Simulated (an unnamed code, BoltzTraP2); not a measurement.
# Band extrema and thermoelectric coefficients of Sr2TeSe (invented, alpha-NaFeO2 type)

How do electrons and holes move in Sr2TeSe (invented, alpha-NaFeO2 type)? Find the band edges, their curvature and the transport coefficients against doping.

Method: DFT PBE, scalar-relativistic, plane waves, PAW, in the unnamed code.

## 1. Set-up

Symmetry: R-3m, No. 166, trigonal system. The conventional cell has a = 4.632 Å, b = 4.632 Å, c = 22.690 Å, α = 90.00°, β = 90.00°, γ = 120.00°. Nearest to Se lie 6 Sr at 3.27 to 3.28 Å. Nearest to Te lie 6 Sr at 3.27 to 3.28 Å. Sr has 3 Te at 3.27 to 3.28 Å and 3 Se at 3.27 to 3.28 Å nearest. Farther neighbours and most contacts between anions are not listed.

## 2. A first look on a coarse mesh

A coarse mesh with broad smearing shows cheaply whether there is a gap and how far the cell is from rest. The later settings follow from it.

input.yaml

```yaml
crystal:
  lattice:
    - [2.315775, 1.337013, 7.563289]
    - [-2.315775, 1.337013, 7.563289]
    - [0.0, -2.674026, 7.563289]
  atoms:
    - { symbol: Se, position: [1.0, 0.0, 0.0] }
    - { symbol: Te, position: [0.5, 0.5, 0.5] }
    - { symbol: Sr, position: [0.25, 0.25, 0.25] }
    - { symbol: Sr, position: [0.75, 0.75, 0.75] }
kpoints:
  mp_grid: { grid: [6, 6, 6] }
hamiltonian:
  xc: pbe
scf:
  occupations: { method: gaussian, width: 0.1 }
output:
  forces: true
  stress: true
  eigenvalues: true
```

Command:

```bash
dft run input.yaml --threads 2 --pin off --max-ram 5120MiB --backend cpu --events-out ev --progress --plain --runs-dir out
```

Numbers of over 12 decimals in the logs are rounded to 6 here.

Log:

```text
basis.fft_grid_basis auto: the FFT boxes are laid along the combinations [[1, 0, -1], [0, 1, -1], [0, 0, 1]] of the cell's own vectors, 4.632, 4.632 and 8.022 Å long. The dense box has 32×32×54 points. Along the cell's own vectors, as sized, it would have 54×54×54, 2.85 times as many. Of the 12 symmetry operations that the crystal satisfies within crystal.symmetry.tolerance (time reversal apart; of a slab, those that [...]
Engine: dft, x86_64-unknown-linux-gnu
Pseudopotentials: kind: paw
Pseudopotential: Se, paw, valence charge 16, recommended cutoff 420 eV (normal), Se.paw
Pseudopotential: Te, paw, valence charge 16, recommended cutoff 420 eV (normal), Te.paw
Pseudopotential: Sr, paw, valence charge 10, recommended cutoff 420 eV (normal), Sr.paw
Functional definition: PBE
  parameter kappa = 0.804
  parameter beta = 0.066725
  exchange = pbe_x(kappa = kappa, mu = beta*pi^2/3)
  correlation = pbe_c(beta = beta)
Crystal: 4 atoms, lattice volume = 140.506 Å³
Basis set: ecut = 420 eV, 2743 PW (Γ), FFT grids on a1−a3, a2−a3, a3, exchange–correlation on 64×64×108 points (8 copies of the dense FFT grid, shifted against one another)
Bands: 32, of which v1, the nominal top of the filled ones, is band 26 counted from 1 (25 counted from 0)
Symmetry: 12 space group operations
Space group: R-3m (ITA 166), of the structure as read, at distance tolerance 5.2e-5 Å
k-points: 32 of 216
Non-local potential: Se, projectors of the file, l = 0: 2, l = 1: 2, l = 2: 3, l = 3: 1
Non-local potential: Te, projectors of the file, l = 0: 2, l = 1: 2, l = 2: 2, l = 3: 2
Non-local potential: Sr, projectors of the file, l = 0: 3, l = 1: 2, l = 2: 2
PAW form: soft (Blöchl's): semilocal exchange-correlation on the pseudo side does not see the compensation charge
PAW one-centre angular grid: Se, 590 points (default); XC on 64 Gauss nodes
PAW one-centre angular grid: Te, 590 points (default); XC on 64 Gauss nodes
PAW one-centre angular grid: Sr, 110 points (default); XC on 64 Gauss nodes
Initial density: superposition of atomic densities (neutral atoms: chi_scale 0, normalization atom), corrected by the library's trained network
Initial wavefunctions: pseudopotential atomic-orbital guess
Functional: x = pbe(κ = 0.804, μ = 0.219515), c = pbe(β = 0.066725)
SCF iter   1: F=—  HF=-19544.966126 eV  |F-HF|=—  |Δ(HF+E_count)|=         —  Δρ=5.63e-4  dr2=1.26e-3  ethr=1.77e-3  ⟨swp⟩=10.4  Hψ=5520  notcnv=0
preconditioner: auto → Resta (q_TF=auto, 2.312 Å⁻¹)  ε∞=2.5  [insulator: Δε(μ)=1.983 eV  Ē_g=13.477 eV  σ=0.100 eV  W_gap=1.00  n_scr=28 (ndim 8)  ℏωp=16.6 eV  f_vac=0.006  D(μ)=0.00/eV (n_scr^D=0)  ε∞_Penn≈2.5]
SCF iter   2: F=—  HF=-19544.966710 eV  |F-HF|=—  |Δ(HF+E_count)|=   5.83e-4  Δρ=3.11e-4  dr2=5.27e-4  ethr=2.43e-6  ⟨swp⟩=3.0  Hψ=2454  notcnv=0  defer=1
SCF iter   3: F=—  HF=-19544.966709 eV  |F-HF|=—  |Δ(HF+E_count)|=   8.23e-7  Δρ=2.44e-4  dr2=1.08e-4  ethr=1.01e-6  ⟨swp⟩=2.0  Hψ=1647  notcnv=0
automatic band count: iteration 3 solves 31 bands in place of 32: the levels show a gap, and the empty bands left out lie too high to hold charge; the band table lists the bands solved (type scf.n_extra_bands for more)
SCF iter   4: F=—  HF=-19544.966668 eV  |F-HF|=—  |Δ(HF+E_count)|=   4.03e-5  Δρ=8.27e-5  dr2=1.02e-5  ethr=2.07e-7  ⟨swp⟩=2.0  Hψ=1652  notcnv=0
SCF iter   5: F=—  HF=-19544.966663 eV  |F-HF|=—  |Δ(HF+E_count)|=   5.04e-6  Δρ=2.13e-5  dr2=8.81e-7  ethr=1.96e-8  ⟨swp⟩=2.0  Hψ=1804  notcnv=0
SCF iter   6: F=—  HF=-19544.966663 eV  |F-HF|=—  |Δ(HF+E_count)|=   3.79e-7  Δρ=1.05e-5  dr2=1.56e-7  ethr=1.69e-9  ⟨swp⟩=2.0  Hψ=1807  notcnv=0
SCF iter   7: F=-19544.966663 eV  HF=-19544.966663 eV  |F-HF|=1.64e-9  |Δ(HF+E_count)|=   4.20e-8  Δρ=2.51e-6  dr2=1.58e-8  ethr=1.92e-10  ⟨swp⟩=9.1  Hψ=4765  notcnv=0
SCF 1 converged in 7 iterations: F = -19544.966663 eV  dr2 = 1.58e-8
  greatest PAW one-centre occupation: 1.000 electrons in one spin orbital (limit 2), on the Se atom at site 0 (counted from 0), in its partial waves of l = 2
SCF converged after 7 iterations
Free energy (F): -19544.966663 eV
Harris-Foulkes:  -19544.966663 eV  (|F-HF|=1.64e-9)
Internal energy: -19544.966663 eV  (E = F + TS)
E sigma→0 (E₀):  -19544.966663 eV
Fermi energy:    7.238948 eV
--- Per-component energies (eV) ---
  E_band       = -872.850988
  E_kinetic    = 789.249637
  E_local      = -5485.872693  (includes V_loc(G=0)·N_el)
  E_nonlocal   = -502.227504
  E_hartree    = 2548.700359
  E_xc         = -576.389938
  E_vxc        = -528.075589  (∫ρ·V_xc dr)
  E_paw        = -11963.521472  (= ΣΔE_a)
  E_vpaw       = -243.323985  (= ΣTr[D̂ρ^β])
  E_aug_tail   = -0.000767  (compensation charges beyond the density's cutoff)
  E_ewald      = -4354.904286
  E_smearing   = -0.000000  (= −TS)
  E_closure    = -0.000000  (closes the sum)
  Σ components = -19544.966663   (vs F -19544.966663, Δ=0.00e0)
--- Forces (eV/Å), atoms counted from 1 ---
  atom   1  Se    -0.00000000    -0.00000000     0.00000000
  atom   2  Te    -0.00000000     0.00000000    -0.00000000
  atom   3  Sr     0.00000000     0.00000000     0.79762462
  atom   4  Sr    -0.00000000    -0.00000000    -0.79762462
  max |Σ_I F_I| component: 1.11e-16 eV/Å
--- Stress (GPa, compression-positive) ---
       -0.402106      -0.000000       0.000000
       -0.000000      -0.402106       0.000000
        0.000000       0.000000      -0.440888
  P = ⅓ Tr σ = -0.4150 GPa (-4.150 kbar)
--- Band table (eV; the first three rows and the last of 32) ---
  k-point 0: bands = [... 22 lower, 5.2313, 6.2337, 6.2403, 6.2403, 8.9340, 9.7910, 9.8630, 9.8630, ... 1 higher]
  k-point 1: bands = [... 22 lower, 5.2521, 5.3397, 5.9718, 6.0146, 9.5445, 9.6674, 10.3911, 10.4311, ... 1 higher]
  k-point 2: bands = [... 22 lower, 4.8382, 5.2972, 5.4883, 5.6494, 9.2813, 10.0527, 10.6159, 11.3148, ... 1 higher]
  k-point 31: bands = [... 22 lower, 5.6549, 5.6549, 5.6582, 5.6582, 9.6680, 9.7567, 10.4590, 10.4590, ... 1 higher]
```

The job ended after 1.4 s (2 threads of AMD EPYC 9R45, shared host; peak memory 0.52 GiB; 2.7 s of CPU time).

Reading the cycles: dr2 is the Hartree energy of the density residual (eV), the measure of convergence; HF is the Harris–Foulkes estimate of the energy, which meets the free energy F at convergence.

This step gave:

| Quantity | Value |
| --- | --- |
| free energy | -19544.9667 eV |
| pressure | -0.4150 GPa |
| energy per atom | -4886.2417 eV |
| volume per atom | 35.13 Å³ |
| VBM k | 0, 0, 0 |
| CBM k | 0, -0.5, -0.5 |
| gap on the ground-state mesh | 1.999 eV |
| direct gap on the ground-state mesh | 2.629 eV |

Force by atom:

```csv
atom,x (eV/Å),y (eV/Å),z (eV/Å),size
Se1,0.000,0.000,0.000,0.000
Te2,0.000,0.000,0.000,0.000
Sr3,0.000,0.000,0.798,0.798
Sr4,0.000,0.000,-0.798,0.798
```

The cell starts near rest (-0.4 GPa), and the mesh shows a gap of 2.00 eV.

## 3. Rough relaxation

The start is far from rest, so a rough relaxation on the coarse mesh comes first.

Changes to input.yaml since step 2:

```diff
@@ -20 +20,6 @@
   eigenvalues: true
+relax:
+  adjacent_minimum: "off"
+  f_tol: 0.05
+  max_steps: 80
+  cell: { stress_tol: 0.5 }
```

Log:

```text
[...]
Crystal: 4 atoms, lattice volume = 140.506 Å³
Basis set: ecut = 420 eV, 2743 PW (Γ), FFT grids on a1−a3, a2−a3, a3, exchange–correlation on 64×64×108 points (8 copies of the dense FFT grid, shifted against one another)
Bands: 32, of which v1, the nominal top of the filled ones, is band 26 counted from 1 (25 counted from 0)
Symmetry: 12 space group operations
[...]
k-points: 32 of 216
[...]
SCF iter   1: F=—  HF=-19544.966126 eV  |F-HF|=—  |Δ(HF+E_count)|=         —  Δρ=5.63e-4  dr2=1.26e-3  ethr=1.77e-3  ⟨swp⟩=10.4  Hψ=5520  notcnv=0
[...]
SCF iter   7: F=-19544.966663 eV  HF=-19544.966663 eV  |F-HF|=1.63e-9  |Δ(HF+E_count)|=   4.21e-8  Δρ=2.51e-6  dr2=1.58e-8  ethr=1.92e-10  ⟨swp⟩=11.3  Hψ=5172  notcnv=0
SCF 1 converged in 7 iterations: F = -19544.966663 eV  dr2 = 1.58e-8
[...]
relax step   1: F+E_penalty+E_count = -19544.96666302 eV  Δ(F+E_penalty+E_count) = +0.000e0 eV  max|allowed force component| = 7.976e-1 eV/Å  Δτ_max = 0.0000 Å  P = -0.415 GPa  Ω = 140.506 Å³  (7 SCF iters, dr2 threshold 1.00e-7 eV, accepted)
Crystal: 4 atoms, lattice volume = 139.090 Å³
[...]
iter 1 solved again at ethr=1.96e-4 eV; its pass at ethr=3.10e-3 eV (dr2=1.02e-1 eV) is discarded
[...]
SCF iter   7: F=-19545.012843 eV  HF=-19545.012843 eV  |F-HF|=2.59e-8  |Δ(HF+E_count)|=   1.31e-6  Δρ=9.31e-6  dr2=1.52e-7  ethr=7.69e-10  ⟨swp⟩=9.7  Hψ=5605  notcnv=0
SCF 2 converged in 7 iterations: F = -19545.012843 eV  dr2 = 1.52e-7
relax step   2: F+E_penalty+E_count = -19545.01284261 eV  Δ(F+E_penalty+E_count) = -4.618e-2 eV  max|allowed force component| = 5.853e-1 eV/Å  Δτ_max = 0.1950 Å  P = -0.364 GPa  Ω = 139.090 Å³  energy of the carried Pulay correction = +6.990e-5 eV  (7 SCF iters, dr2 threshold 4.00e-7 eV, accepted)
Crystal: 4 atoms, lattice volume = 138.837 Å³
[...]
SCF iter   6: F=-19545.061190 eV  HF=-19545.061190 eV  |F-HF|=2.34e-8  |Δ(HF+E_count)|=   1.63e-6  Δρ=9.76e-6  dr2=2.58e-7  ethr=7.69e-10  ⟨swp⟩=6.9  Hψ=5938  notcnv=0
SCF 3 converged in 6 iterations: F = -19545.061190 eV  dr2 = 2.58e-7
relax step   3: F+E_penalty+E_count = -19545.06119044 eV  Δ(F+E_penalty+E_count) = -4.835e-2 eV  max|allowed force component| = 4.031e-3 eV/Å  Δτ_max = 0.0812 Å  P = -0.287 GPa  Ω = 138.837 Å³  energy of the carried Pulay correction = +8.245e-5 eV  (6 SCF iters, dr2 threshold 4.00e-7 eV, accepted)
[...]
SCF iter   4: F=-19545.061108 eV  HF=-19545.061108 eV  |F-HF|=4.51e-10  |Δ(HF+E_count)|=   1.06e-8  Δρ=5.54e-7  dr2=7.88e-10  ethr=7.69e-12  ⟨swp⟩=8.4  Hψ=5001  notcnv=0
SCF 4 converged in 4 iterations: F = -19545.061108 eV  dr2 = 7.88e-10
relax step   4: F+E_penalty+E_count = -19545.06110762 eV  Δ(F+E_penalty+E_count) = +8.282e-5 eV  max|allowed force component| = 4.298e-3 eV/Å  Δτ_max = 0.0000 Å  P = -0.287 GPa  Ω = 138.837 Å³  stress off target by 3.52e-1 GPa  SCF on the basis re-selected at this cell (its energy is not comparable with the rows above)  (4 SCF iters)
basis re-selected at this cell: Δ(F+E_penalty+E_count) = +8.282e-5 eV, ΔP = -0.000 GPa vs the last step (what re-selecting the basis moved, of the pressure what is left beyond the Pulay correction that the steps carried, after the strain that the cell walked since its last selection, with what the two solves' SCF thresholds leave and, on support functions, any second-order correction that the steps lacked; it is no m [...]
SCF converged after 4 iterations
Free energy (F): -19545.061108 eV
[...]
Internal energy: -19545.061108 eV  (E = F + TS)
E sigma→0 (E₀):  -19545.061108 eV
Fermi energy:    7.440192 eV
[...]
--- Forces (eV/Å), atoms counted from 1 ---
  atom   1  Se    -0.00000000    -0.00000000     0.00000000
  atom   2  Te    -0.00000000     0.00000000     0.00000000
  atom   3  Sr     0.00000000    -0.00000000    -0.00429757
  atom   4  Sr    -0.00000000     0.00000000     0.00429757
  max |Σ_I F_I| component: 3.81e-30 eV/Å
--- Stress (GPa, compression-positive) ---
       -0.352366       0.000000      -0.000000
        0.000000      -0.352366       0.000000
       -0.000000       0.000000      -0.156875
  P = ⅓ Tr σ = -0.2872 GPa (-2.872 kbar)
--- Band table (eV; the first three rows and the last of 32) ---
  k-point 0: bands = [... 22 lower, 5.1753, 6.3420, 6.5139, 6.5139, 8.9975, 9.9954, 9.9954, 10.0261, ... 2 higher]
  k-point 1: bands = [... 22 lower, 5.1860, 5.6187, 6.0842, 6.2920, 9.6286, 9.8073, 10.5368, 10.5608, ... 2 higher]
  k-point 2: bands = [... 22 lower, 4.9176, 5.1926, 5.5970, 5.9606, 9.4542, 10.1354, 10.7833, 11.4594, ... 2 higher]
  k-point 31: bands = [... 22 lower, 5.3473, 5.3473, 6.1757, 6.1757, 9.7627, 9.9368, 10.6279, 10.6279, ... 2 higher]
--- Relaxed structure (3 steps of the walk, 3 accepted, 1 SCFs on fresh bases) ---
  F+E_penalty+E_count = -19545.06110762 eV   max|allowed force component| = 4.298e-3 eV/Å   (the final SCF, on the basis selected at the relaxed cell)
  cell:  # Å, volume = 138.8369 Å³
    - [2.307657, 1.332327, 7.526127]
    - [-2.307657, 1.332327, 7.526127]
    - [-4.7127417576315825e-18, -2.664653, 7.526127]
  atoms:
    - { symbol: Se, position: [1.0, -5.551115123125783e-17, 5.551115123125783e-17] }
    - { symbol: Te, position: [0.500000, 0.500000, 0.5] }
    - { symbol: Sr, position: [0.255015, 0.255015, 0.255015] }
    - { symbol: Sr, position: [0.744985, 0.744985, 0.744985] }
```

Wall time 6.7 s (2 threads); peak memory 0.55 GiB; 12 s of CPU time.

Relaxation path:

```csv
step,energy less that of the first step (eV),largest force component (eV/Å),pressure (GPa),volume (Å³)
1,0.0000,0.7976,-0.42,140.51
2,-0.0462,0.5853,-0.36,139.09
3,-0.0945,0.0040,-0.29,138.84
4*,-0.0944,0.0043,-0.29,138.84
```

Relaxation steps marked * repeat the geometry before them on a plane-wave basis chosen anew for their cell, so energy and pressure can jump there.

Forces are held to the 12 operations that the run works with; a distortion that breaks them can't arise in this run.

```csv
"conventional cell, symmetrised",before,after,change
a (Å),4.632,4.615,-0.4 %
b (Å),4.632,4.615,-0.4 %
c (Å),22.690,22.578,-0.5 %
volume (Å³/atom),35.13,34.71,-1.2 %
```

The atoms that moved most (Å, as changes of fractional coordinates times the final cell):

```csv
atom,dx,dy,dz,length
Sr3,0.000,0.000,0.113,0.113
Sr4,0.000,0.000,-0.113,0.113
```

The relaxed structure:

```xyz
4
Lattice="2.3077 1.3323 7.5261 -2.3077 1.3323 7.5261 0.0000 -2.6647 7.5261" Properties=species:S:1:pos:R:3 pbc="T T T"
Se    2.3077    1.3323    7.5261
Te    0.0000    0.0000   11.2892
Sr    0.0000    0.0000    5.7578
Sr    0.0000    0.0000   16.8206
```

Numbers from this step:

| Quantity | Value |
| --- | --- |
| free energy | -19545.0611 eV |
| pressure | -0.2872 GPa |
| energy per atom | -4886.2653 eV |
| volume per atom | 34.71 Å³ |
| gap on the ground-state mesh | 1.855 eV |
| direct gap on the ground-state mesh | 2.475 eV |

The relaxation ends with a largest force component of 0.0043 eV/Å and a pressure of -0.29 GPa.

## 4. Relaxation

Gaps and masses hang on the geometry, which is therefore relaxed at this level first.

input.yaml

```yaml
crystal:
  lattice:
    - [2.3076574036, 1.3323266232, 7.5261271502]
    - [-2.3076574036, 1.3323266232, 7.5261271502]
    - [0.0, -2.6646532463, 7.5261271502]
  atoms:
    - { symbol: Se, position: [1.0, 0.0, 0.0] }
    - { symbol: Te, position: [0.5, 0.5, 0.5] }
    - { symbol: Sr, position: [0.2550148627, 0.2550148627, 0.2550148627] }
    - { symbol: Sr, position: [0.7449851373, 0.7449851373, 0.7449851373] }
kpoints:
  mp_grid: { grid: [9, 9, 9] }
hamiltonian:
  xc: pbe
scf:
  occupations: { method: gaussian, width: 0.02 }
output:
  forces: true
  stress: true
  eigenvalues: true
relax:
  adjacent_minimum: "off"
  f_tol: 0.005
  max_steps: 80
  cell: { stress_tol: 0.05 }
```

Log:

```text
[...]
Crystal: 4 atoms, lattice volume = 138.837 Å³
Basis set: ecut = 420 eV, 2743 PW (Γ), FFT grids on a1−a3, a2−a3, a3, exchange–correlation on 64×64×108 points (8 copies of the dense FFT grid, shifted against one another)
Bands: 32, of which v1, the nominal top of the filled ones, is band 26 counted from 1 (25 counted from 0)
Symmetry: 12 space group operations
[...]
--- Relaxed structure (4 steps of the walk, 4 accepted, 1 SCFs on fresh bases) ---
[...]
cell:  # Å, volume = 137.7253 Å³
    - [2.297030, 1.326191, 7.535110]
    - [-2.297030, 1.326191, 7.535110]
    - [0, -2.652382, 7.535110]
  atoms:
    - { symbol: Se, position: [1.0, 0.0, -5.551115123125783e-17] }
    - { symbol: Te, position: [0.5, 0.5, 0.500000] }
    - { symbol: Sr, position: [0.255005, 0.255005, 0.255005] }
    - { symbol: Sr, position: [0.744995, 0.744995, 0.744995] }
[key lines of the parts left out:]
SCF converged after 5 iterations
Free energy (F): -19545.063191 eV
Fermi energy:    7.540542 eV
P = ⅓ Tr σ = -0.0030 GPa (-0.030 kbar)
```

It took 15 s on 2 threads; peak memory 0.68 GiB; 29 s of CPU time.

The steps of the relaxation:

```csv
step,energy less that of the first step (eV),largest force component (eV/Å),pressure (GPa),volume (Å³)
1,0.0000,0.0038,-0.29,138.84
2,-0.0014,0.0114,0.04,137.56
3,-0.0014,0.0093,0.00,137.69
4,-0.0014,0.0005,0.00,137.73
5*,-0.0014,0.0004,0.00,137.73
```

Relaxation steps marked * repeat the geometry before them on a plane-wave basis chosen anew for their cell, so energy and pressure can jump there.

Forces are held to the 12 operations that the run works with; a distortion that breaks them can't arise in this run.

```csv
"conventional cell, symmetrised",before,after,change
a (Å),4.615,4.594,-0.5 %
b (Å),4.615,4.594,-0.5 %
c (Å),22.578,22.605,+0.1 %
volume (Å³/atom),34.71,34.43,-0.8 %
```

Final coordinates:

```xyz
4
Lattice="2.2970 1.3262 7.5351 -2.2970 1.3262 7.5351 0.0000 -2.6524 7.5351" Properties=species:S:1:pos:R:3 pbc="T T T"
Se    2.2970    1.3262    7.5351
Te    0.0000    0.0000   11.3027
Sr    0.0000    0.0000    5.7645
Sr    0.0000    0.0000   16.8409
```

Numbers from this step:

* free energy: -19545.0632 eV
* pressure: -0.002989 GPa
* energy per atom: -4886.2658 eV
* volume per atom: 34.43 Å³
* CBM k: 0.1111, -0.4444, -0.4444
* gap on the ground-state mesh: 1.858 eV
* direct gap on the ground-state mesh: 2.473 eV

The relaxation ends with a largest force component of 4.5e-4 eV/Å and a pressure of 0.00 GPa.

## 5. Tighter thresholds

The runs that follow take small differences, which need a base closer to rest than an ordinary relaxation gives.

input.yaml

```yaml
crystal:
  lattice:
    - [2.2970300085, 1.3261908938, 7.5351103158]
    - [-2.2970300085, 1.3261908938, 7.5351103158]
    - [0.0, -2.6523817875, 7.5351103158]
  atoms:
    - { symbol: Se, position: [1.0, 0.0, 0.0] }
    - { symbol: Te, position: [0.5, 0.5, 0.5] }
    - { symbol: Sr, position: [0.2550048607, 0.2550048607, 0.2550048607] }
    - { symbol: Sr, position: [0.7449951393, 0.7449951393, 0.7449951393] }
kpoints:
  mp_grid: { grid: [9, 9, 9] }
hamiltonian:
  xc: pbe
scf:
  occupations: { method: fixed }
output:
  forces: true
  stress: true
  eigenvalues: true
relax:
  adjacent_minimum: "off"
  f_tol: 0.001
  max_steps: 60
  cell: { stress_tol: 0.01 }
```

Log:

```text
[...]
Crystal: 4 atoms, lattice volume = 137.725 Å³
Basis set: ecut = 420 eV, 2713 PW (Γ), FFT grids on a1−a3, a2−a3, a3, exchange–correlation on 64×64×108 points (8 copies of the dense FFT grid, shifted against one another)
Bands: 32, of which v1, the nominal top of the filled ones, is band 26 counted from 1 (25 counted from 0)
Symmetry: 12 space group operations
[...]
cell:  # Å, volume = 137.7253 Å³
    - [2.297030, 1.326191, 7.535110]
    - [-2.297030, 1.326191, 7.535110]
    - [0.0, -2.652382, 7.535110]
  atoms:
    - { symbol: Se, position: [1.000000, 0.0, -5.551115123125783e-17] }
    - { symbol: Te, position: [0.5, 0.5, 0.5] }
    - { symbol: Sr, position: [0.255005, 0.255005, 0.2550048607] }
    - { symbol: Sr, position: [0.7449951393, 0.7449951393, 0.744995] }
[key lines of the parts left out:]
SCF converged after 6 iterations
Free energy (F): -19545.063191 eV
Fermi energy:    6.611460 eV
P = ⅓ Tr σ = -0.0030 GPa (-0.030 kbar)
```

Run time: 6.9 s. Hardware: 2 threads; peak memory 0.66 GiB.

Little changed from the start: no atom moved by 0.005 Å and no cell edge by 0.1 %.

Numbers from this step:

| Quantity | Value |
| --- | --- |
| pressure | -0.002988 GPa |

[end of part 1 of 3]

[Launcher and loader lines and one remark on files are left out of these logs.]

[Logs are printed without paths, hosts, clocks, repeated set-up lines and the standing remarks that a program may print on its own settings, such as how far it seeks lower states.]

[Hosts, paths, dates, database ids (printed as entryN), source tags and the programs' standing remarks are cut or masked in the printed files.]
